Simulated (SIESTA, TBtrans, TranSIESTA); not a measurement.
# Green-function transport: Rh chain with one Se atom in line, part 2 of 4

Aim: how much does the transmission of Rh chain with one Se atom in line hang on the level of theory, and what does each level cost? The current runs along the third cell vector; the first and last atoms are layers of the leads.

SIESTA 5.4.2, TranSIESTA 5.4.2 and TBtrans 5.4.2; PBE, numerical atomic orbitals (DZP), PseudoDojo norm-conserving files converted to PSML; other levels are named step by step (the session's first sound run).

So far. Step 2 (One principal layer of the lead): SIESTA lists orbital radii in bohr. The longest on the lead's atoms, 7.30 bohr, is 3.86 Å, so two such orbitals overlap up to 7.72 Å; the nearest atoms of layers two apart are 11.50 Å apart. The projectors of the pseudopotentials let the Hamiltonian reach a little farther than the overlap. Step 3 (The junction at zero bias, case PBE, DZP): The open region is not held to a fixed charge; it ends 0.0056 electron under neutrality, which is small.

### 4. Transmission at zero bias, case PBE, DZP

This step: PBE, numerical atomic orbitals (DZP), PseudoDojo norm-conserving files converted to PSML; open system by non-equilibrium Green functions (TBtrans 5.4.2).

T(E) comes from the Green function of the saved Hamiltonian with both leads attached, energy by energy.

Contents of TBT.fdf:

```
TS.Voltage 0 eV
%block TBT.k
  1 0 0 0.0
  0 1 0 0.0
  0 0 1 0.0
%endblock TBT.k
%block TBT.Contour.line
  from -2.0125 eV to 2.0125 eV
  delta 0.025 eV
  method mid-rule
%endblock TBT.Contour.line
TBT.T.Bulk true
TBT.DOS.Gf true
TBT.T.Eig 3
TBT.Elecs.Eta 0.0001 eV
TBT.DOS.A true
TBT.Current.Orb true
%include DEV.fdf
```

Run with:

```sh
$ OMP_NUM_THREADS=1 mpirun -n 2 tbtrans TBT.fdf > dzp.tbt0.out
```

The program printed:

```text
[set-up: chosen lines alone; mixer, timer, moment and ruler lines and repeats of a warning are left out throughout]
                           *  WELCOME TO TBtrans  *
reinit: Reading from file TBT.fdf
reinit: System Label: DEV
tbt: Number of transport k-points = 1
tbt: Electronic temperature (reference)             =  300.0000 K
tbt: No applied bias
tbt:           >> Electrodes <<
tbt: >> Left
tbt:   Chemical shift                               =    0.000000 eV
tbt:   Electronic temperature                       =  300.000000 K
tbt:   Electrode self-energy imaginary Eta          =  0.1000E-03 eV
tbt: >> Right
tbt:   Chemical shift                               =    0.000000 eV
tbt:   Electronic temperature                       =  300.000000 K
tbt:   Electrode self-energy imaginary Eta          =  0.1000E-03 eV
ts:              >> TBtrans contour <<
 Left principal cell is perfect!
 Right principal cell is perfect!
Region (5): [A]-device
  [ 5 -- 9 ]
  [ 1 -- 4 ]
  [ 5 -- 8 ]
  [ 10 -- 13 ]
  [ 6 -- 9 ]
Region (2): [TRI] device region
tbt: [memory] sum of electrode and sparse: 1.181 MB
tbt: Estimated file size of DEV.TBT.nc: 4.468 MB
[...]
Currents (ensure entire Fermi function window):
Left -> Right, V [V] / I [A]:  0.00000     V /  0.00000     A
Left -> Right, V [V] / P [W]:  0.00000     V /  0.00000     W
```

The job ended after 5.2 s (2 MPI ranks of Arm Neoverse V1, shared host; peak memory 0.18 GiB).

Numbers from this step:

| Item | Value |
| --- | --- |
| transmission at the Fermi level | 2.835 |
| open channels of the lead | 5.987 |
| conductance | 2.795 G₀ |
| thermopower | 2.564 μV/K |

One spin. Table of transmission by energy, zero at the Fermi level:

energy (eV), transmission and a bar from the least value:
```
   -2.000       2.73 ############################
   -1.900       2.72 ############################
   -1.800       2.71 ############################
   -1.700       2.70 ############################
   -1.600       2.69 ############################
   -1.500       2.68 ############################
   -1.400       2.68 ############################
   -1.300       2.68 ############################
   -1.200       2.67 ############################
   -1.100       2.65 ###########################
   -1.000       2.63 ###########################
   -0.900       2.63 ###########################
   -0.800       2.65 ###########################
   -0.700       2.66 ############################
   -0.600       2.67 ############################
   -0.500       2.69 ############################
   -0.400       2.70 ############################
   -0.300       2.72 ############################
   -0.200       2.75 #############################
   -0.100       2.81 #############################
   -0.025       2.87 ##############################
    0.000       2.84 ##############################
    0.100       2.71 ############################
    0.200       2.70 ############################
    0.300       2.69 ############################
    0.400       2.67 ############################
    0.500       2.65 ###########################
    0.600       2.61 ###########################
    0.700       2.58 ###########################
    0.800       2.54 ##########################
    0.900       2.45 #########################
    1.000       2.36 ########################
    1.100       2.19 ######################
    1.200       0.33 
    1.300       0.32 
    1.400       0.31 
    1.500       0.31 
    1.600       0.30 
    1.700       0.30 
    1.800       0.30 
    1.900       0.30 
    2.000       0.30
```

Mulliken DOS an atom, one spin over height of the atomic layer and energy from the Fermi level.

Ten even steps from '0' (0.03 states/eV) to '9' (5.18 states/eV), each cell a mean:
```
00000
00000
00000
00000
00000
11111
11011
11011
11011
11011
11011
79097
16061
24042
43034
72027
31013
00000
00000
00000
00000
00000
```
Columns: height of the atomic layer (Å) from 10.3 to 19.5; rows upwards: energy from the Fermi level (eV) from -2 to 2.

One spin. The open channels of the lead by energy, zero at the Fermi level:

```
energy (eV)  open channels of the lead
     -2.000                       3.00
     -1.900                       3.00
     -1.800                       3.00
     -1.700                       3.00
     -1.600                       3.00
     -1.500                       3.00
     -1.400                       3.00
     -1.300                       3.00
     -1.200                       3.00
     -1.100                       3.00
     -1.000                       5.98
     -0.900                       5.99
     -0.800                       5.99
     -0.700                       5.99
     -0.600                       6.00
     -0.500                       6.00
     -0.400                       6.00
     -0.300                       6.00
     -0.200                       5.99
     -0.100                       5.99
      0.000                       5.99
      0.100                       4.00
      0.200                       4.00
      0.300                       4.00
      0.400                       4.00
      0.500                       4.00
      0.600                       4.00
      0.700                       4.00
      0.800                       4.00
      0.900                       3.00
      1.000                       3.00
      1.100                       3.00
      1.200                      1.000
      1.300                      1.000
      1.400                      1.000
      1.500                      1.000
      1.600                      1.000
      1.700                      1.000
      1.800                      1.000
      1.900                      1.000
      2.000                      1.000
```

The density of states, device has structure finer than the step of the table below, so its rows give means over 0.2 eV, whole bins alone (the curve runs from -2 to 2 eV). Peaks (eV: height): -0.85: 11.3, -0.03: 25.3, 1.10: 7.93.

One spin; device region. Density of states, device against energy, zero at the Fermi level; means over each step:

```
energy (eV)  density of states, device (states/eV)
       -1.8                                   2.00
       -1.6                                   1.94
       -1.4                                   1.92
       -1.2                                   1.95
       -1.0                                   6.12
       -0.8                                   10.9
       -0.6                                   8.87
       -0.4                                   7.43
       -0.2                                   11.0
        0.0                                   14.1
        0.2                                   3.50
        0.4                                   3.71
        0.6                                   3.83
        0.8                                   3.66
        1.0                                   3.96
        1.2                                  0.917
        1.4                                  0.394
        1.6                                  0.364
        1.8                                  0.344
```

Eigenchannel transmission against energy, zero at the Fermi level:

```
energy (eV)  channel 1  channel 2  channel 3
     -2.000      0.980      0.980      0.765
     -1.900      0.974      0.974      0.767
     -1.800      0.969      0.969      0.768
     -1.700      0.964      0.964      0.769
     -1.600      0.960      0.960      0.770
     -1.500      0.957      0.957      0.770
     -1.400      0.956      0.956      0.769
     -1.300      0.955      0.955      0.765
     -1.200      0.955      0.955      0.757
     -1.100      0.956      0.956      0.737
     -1.000      0.958      0.958      0.709
     -0.900      0.961      0.961      0.712
     -0.800      0.963      0.963      0.717
     -0.700      0.967      0.967      0.722
     -0.600      0.970      0.970      0.727
     -0.500      0.973      0.973      0.733
     -0.400      0.976      0.976      0.738
     -0.300      0.980      0.980      0.741
     -0.200      0.983      0.983      0.743
     -0.100      0.985      0.985      0.742
      0.000      0.988      0.988      0.738
      0.100      0.990      0.990      0.731
      0.200      0.992      0.992      0.719
      0.300      0.994      0.994      0.701
      0.400      0.995      0.995      0.679
      0.500      0.996      0.996      0.651
      0.600      0.998      0.998      0.619
      0.700      0.999      0.999      0.580
      0.800      1.000      1.000      0.536
      0.900      1.000      1.000      0.447
      1.000      0.997      0.997      0.369
      1.100      0.926      0.926      0.343
      1.200      0.328     7.7e-8     7.7e-8
      1.300      0.318     7.3e-9     7.3e-9
      1.400      0.312     1.8e-9     1.8e-9
      1.500      0.308    6.7e-10    6.7e-10
      1.600      0.305    3.1e-10    3.1e-10
      1.700      0.302    1.7e-10    1.7e-10
      1.800      0.301    1.1e-10    1.1e-10
      1.900      0.300    7.4e-11    7.4e-11
      2.000      0.299    5.5e-11    5.5e-11
```

The conductance is 2.79 G0. By hand: With G0 = 2e²/h = 77.48 µS, G = 2.79 × 77.48 µS = 217 µS, a resistance of 4.62 kΩ.

### 5. The junction at zero bias, case basis TZP, energy shift 0.002 Ry

This step: PBE, numerical atomic orbitals (TZP), PseudoDojo norm-conserving files converted to PSML; open system by non-equilibrium Green functions (TranSIESTA 5.4.2).

Changed here: basis TZP, energy shift 0.002 Ry. A smaller basis is cheaper as a rule and a larger one more complete; the conductance shows what that is worth. The electrode was run again at this level first.

Contents of DEV.fdf:

```
SystemLabel DEV
NumberOfAtoms 13
NumberOfSpecies 2
%block ChemicalSpeciesLabel
  1 45 Rh
  2 34 Se
%endblock ChemicalSpeciesLabel
LatticeConstant 1.0 Ang
%block LatticeVectors
  9.000000 0.000000 0.000000
  0.000000 9.000000 0.000000
  0.000000 0.000000 29.851400
%endblock LatticeVectors
AtomicCoordinatesFormat Ang
%block AtomicCoordinatesAndAtomicSpecies
  4.500000 4.500000 1.150000 1
  4.500000 4.500000 3.450000 1
  4.500000 4.500000 5.750000 1
  4.500000 4.500000 8.050000 1
  4.500000 4.500000 10.350000 1
  4.500000 4.500000 12.650000 1
  4.500000 4.500000 14.925700 2
  4.500000 4.500000 17.201400 1
  4.500000 4.500000 19.501400 1
  4.500000 4.500000 21.801400 1
  4.500000 4.500000 24.101400 1
  4.500000 4.500000 26.401400 1
  4.500000 4.500000 28.701400 1
%endblock AtomicCoordinatesAndAtomicSpecies
XC.Functional GGA
XC.Authors PBE
PAO.BasisSize TZP
PAO.EnergyShift 0.002 Ry
PAO.SplitNorm 0.15
Mesh.Cutoff 300 Ry
ElectronicTemperature 300 K
Spin non-polarized
MaxSCFIterations 200
SCF.MustConverge true
SCF.DM.Tolerance 0.002
SCF.H.Tolerance 0.03 eV
TS.SCF.DM.Tolerance 0.0001
TS.SCF.H.Tolerance 2.205e-04 Ry
SCF.Mixer.Method Pulay
SCF.Mixer.Weight 0.1
SCF.Mixer.History 10
WriteMullikenPop 1
%block kgrid.MonkhorstPack
  1 0 0 0.0
  0 1 0 0.0
  0 0 6 0.0
%endblock kgrid.MonkhorstPack
%block TS.Elecs
  Left
  Right
%endblock TS.Elecs
%block TS.Elec.Left
  HS ELEC.TSHS
  DM-init bulk
  chemical-potential Left
  semi-inf-direction -A3
  electrode-position 1
  bulk true
  Eta 0.0001 eV
  Out-of-core true
  tbt.Out-of-core false
%endblock TS.Elec.Left
%block TS.Elec.Right
  HS ELEC.TSHS
  DM-init bulk
  chemical-potential Right
  semi-inf-direction +A3
  electrode-position end -1
  bulk true
  Eta 0.0001 eV
  Out-of-core true
  tbt.Out-of-core false
%endblock TS.Elec.Right
%block TS.ChemPots
  Left
  Right
%endblock TS.ChemPots
%block TS.ChemPot.Left
  mu V/2
  contour.eq
    begin
      C-Left
      T-Left
    end
%endblock TS.ChemPot.Left
%block TS.Contour.C-Left
  part circle
  from -100.0 eV + V/2 to -10 kT + V/2
  points 40
  method g-legendre
%endblock TS.Contour.C-Left
%block TS.Contour.T-Left
  part tail
  from prev to inf
  points 10
  method g-fermi
%endblock TS.Contour.T-Left
%block TS.ChemPot.Right
  mu -V/2
  contour.eq
    begin
      C-Right
      T-Right
    end
%endblock TS.ChemPot.Right
%block TS.Contour.C-Right
  part circle
  from -100.0 eV - V/2 to -10 kT - V/2
  points 40
  method g-legendre
%endblock TS.Contour.C-Right
%block TS.Contour.T-Right
  part tail
  from prev to inf
  points 10
  method g-fermi
%endblock TS.Contour.T-Right
TS.Elecs.Neglect.Principal true
TS.Contours.Eq.Pole 2.5 eV
%block TS.Contours.nEq
  neq
%endblock TS.Contours.nEq
%block TS.Contour.nEq.neq
  part line
  from -|V|/2 - 5 kT to |V|/2 + 5 kT
  delta 0.02 eV
  method mid-rule
%endblock TS.Contour.nEq.neq
SaveElectrostaticPotential true
DM.UseSaveDM true
SolutionMethod transiesta
TS.Voltage 0 eV
TS.SCF.dQ.Converge false
TS.Contours.nEq.Eta 0.005 eV
```

Run with:

```sh
$ OMP_NUM_THREADS=1 mpirun -n 2 siesta DEV.fdf > long.scf0.out
```

The program printed:

```text
[...]
initatomlists: Number of atoms, orbitals, and projectors:     13   322   234
siesta: k-grid: Number of k-points = 4
ts: Voltage                                         =    0.0000 Volts
Attempting to read DM, EDM from TSDE file... Failed...
Attempting to read DM from file... Failed...
InitMesh: MESH = 96 x 96 x 320 = 2949120
[...]
iscf     Eharris(eV)        E_KS(eV)     FreeEng(eV)     dDmax    Ef(eV) dHmax(eV)
[...]
ts-scf:   14   -51579.176981   -51579.177117   -51579.177117  0.000194 -5.202340  0.013968
[...]
ts-q:    83.149    67.217     0.812    67.217     0.812 -0.100E-01
ts-scf:   17   -51579.167861   -51579.168423   -51579.168423  0.000047 -5.202340  0.001079
[...]
SCF Convergence by DM+H criterion
max |DM_out - DM_in|         :     0.0000467363
max |H_out - H_in|      (eV) :     0.0010788390
     Q(TS) - Q(dev)          :    -0.0100229412
SCF cycle converged after 17 iterations
Total charge                  [Q]  :    219.98998
Excess charge                [dQ]  : -1.00229E-02
siesta:         Total =  -41550.780051
siesta:         Fermi =      -5.202340
dhscf: Vacuum level (max, mean) =    0.061204    0.020459 eV
Job completed
```

Wall time 1.9 min (2 MPI ranks); peak memory 0.95 GiB.

The open region is not held to a fixed charge; it ends 0.01 electron under neutrality, which is small. The largest force on an atom between the electrode layers and over 3 Å from them is 1.2 eV/Å, so this geometry lies well off its minimum at this level.

### 6. Transmission at zero bias, case basis TZP, energy shift 0.002 Ry

This step: PBE, numerical atomic orbitals (TZP), PseudoDojo norm-conserving files converted to PSML; open system by non-equilibrium Green functions (TBtrans 5.4.2).

TBT.fdf is that of step 4.

Run with:

```sh
$ OMP_NUM_THREADS=1 mpirun -n 2 tbtrans TBT.fdf > long.tbt0.out
```

The program printed:

```text
[set-up: chosen lines alone; mixer, timer, moment and ruler lines and repeats of a warning are left out throughout]
                           *  WELCOME TO TBtrans  *
reinit: Reading from file TBT.fdf
reinit: System Label: DEV
tbt: Number of transport k-points = 1
tbt: Electronic temperature (reference)             =  300.0000 K
tbt: No applied bias
tbt:           >> Electrodes <<
tbt: >> Left
tbt:   Chemical shift                               =    0.000000 eV
tbt:   Electronic temperature                       =  300.000000 K
[...]
tbt:   Chemical shift                               =    0.000000 eV
tbt:   Electronic temperature                       =  300.000000 K
tbt:   Electrode self-energy imaginary Eta          =  0.1000E-03 eV
ts:              >> TBtrans contour <<
 Left principal cell is perfect!
 Right principal cell is perfect!
Region (5): [A]-device
  [ 5 -- 9 ]
  [ 1 -- 4 ]
  [ 5 -- 8 ]
  [ 10 -- 13 ]
  [ 6 -- 9 ]
Region (2): [TRI] device region
tbt: [memory] sum of electrode and sparse: 2.112 MB
tbt: Estimated file size of DEV.TBT.nc: 7.844 MB
[...]
Currents (ensure entire Fermi function window):
Left -> Right, V [V] / I [A]:  0.00000     V /  0.00000     A
Left -> Right, V [V] / P [W]:  0.00000     V /  0.00000     W
```

Wall time 10 s (2 MPI ranks); peak memory 0.19 GiB.

One spin. Table of transmission by energy, zero at the Fermi level:

```
energy (eV)  transmission
     -2.000          2.76
     -1.800          2.74
     -1.600          2.73
     -1.400          2.73
     -1.200          2.72
     -1.000          2.71
     -0.800          2.67
     -0.600          2.70
     -0.400          2.72
     -0.200          2.75
     -0.025          2.78
      0.000          2.76
      0.200          2.72
      0.400          2.68
      0.600          2.63
      0.800          2.55
      1.000          2.36
      1.200         0.325
      1.400         0.306
      1.600         0.298
      1.800         0.295
      2.000         0.293
```

The conductance is 2.75 G0, 1.5 % under that of the case PBE, DZP.

### 7. Self-consistent junction, 0 V, case basis SZP

This step: PBE, numerical atomic orbitals (SZP), PseudoDojo norm-conserving files converted to PSML; open system by non-equilibrium Green functions (TranSIESTA 5.4.2).

Changed here: basis SZP. A smaller basis is cheaper as a rule and a larger one more complete; the conductance shows what that is worth. The electrode was run again at this level first.

DEV.fdf, as its differences from that of step 5:

```diff
@@ -31,4 +31,4 @@
 XC.Authors PBE
-PAO.BasisSize TZP
-PAO.EnergyShift 0.002 Ry
+PAO.BasisSize SZP
+PAO.EnergyShift 0.01 Ry
 PAO.SplitNorm 0.15
```

Run with:

```sh
$ OMP_NUM_THREADS=1 mpirun -n 2 siesta DEV.fdf > szp.scf0.out
```

The program printed:

```text
[...]
initatomlists: Number of atoms, orbitals, and projectors:     13   170   234
siesta: k-grid: Number of k-points = 4
ts: Voltage                                         =    0.0000 Volts
Attempting to read DM, EDM from TSDE file... Failed...
Attempting to read DM from file... Failed...
InitMesh: MESH = 96 x 96 x 320 = 2949120
[...]
iscf     Eharris(eV)        E_KS(eV)     FreeEng(eV)     dDmax    Ef(eV) dHmax(eV)
[...]
ts-scf:   15   -51620.150984   -51620.092005   -51620.092005  0.001725 -4.284010  0.007481
[...]
ts-q:    83.199    67.245     0.783    67.245     0.783  0.111E-01
ts-scf:   18   -51620.094845   -51620.094939   -51620.094939  0.000020 -4.284010  0.000500
[...]
SCF Convergence by DM+H criterion
max |DM_out - DM_in|         :     0.0000197453
max |H_out - H_in|      (eV) :     0.0004998933
     Q(TS) - Q(dev)          :     0.0110690203
SCF cycle converged after 18 iterations
Total charge                  [Q]  :    220.01107
Excess charge                [dQ]  :  1.10690E-02
siesta:         Total =  -41530.924206
siesta:         Fermi =      -4.284010
dhscf: Vacuum level (max, mean) =    0.297113    0.132298 eV
Job completed
```

Wall time 89 s (2 MPI ranks); peak memory 0.77 GiB.

The open region is not held to a fixed charge; it ends 0.011 electron over neutrality, which is small. The largest force on an atom between the electrode layers and over 3 Å from them is 1.6 eV/Å, so this geometry lies well off its minimum at this level.

(Continued in part 3 of 4.)

[Logs are printed without paths, hosts, clocks, repeated set-up lines and the standing remarks that a program may print on its own settings, such as how far it seeks lower states.]

[Hosts, paths, dates, database ids (printed as entryN), source tags and the programs' standing remarks are cut or masked in the printed files.]

[The hand estimate by Mott's formula is printed only where it lies within 25 % of the full integral.]
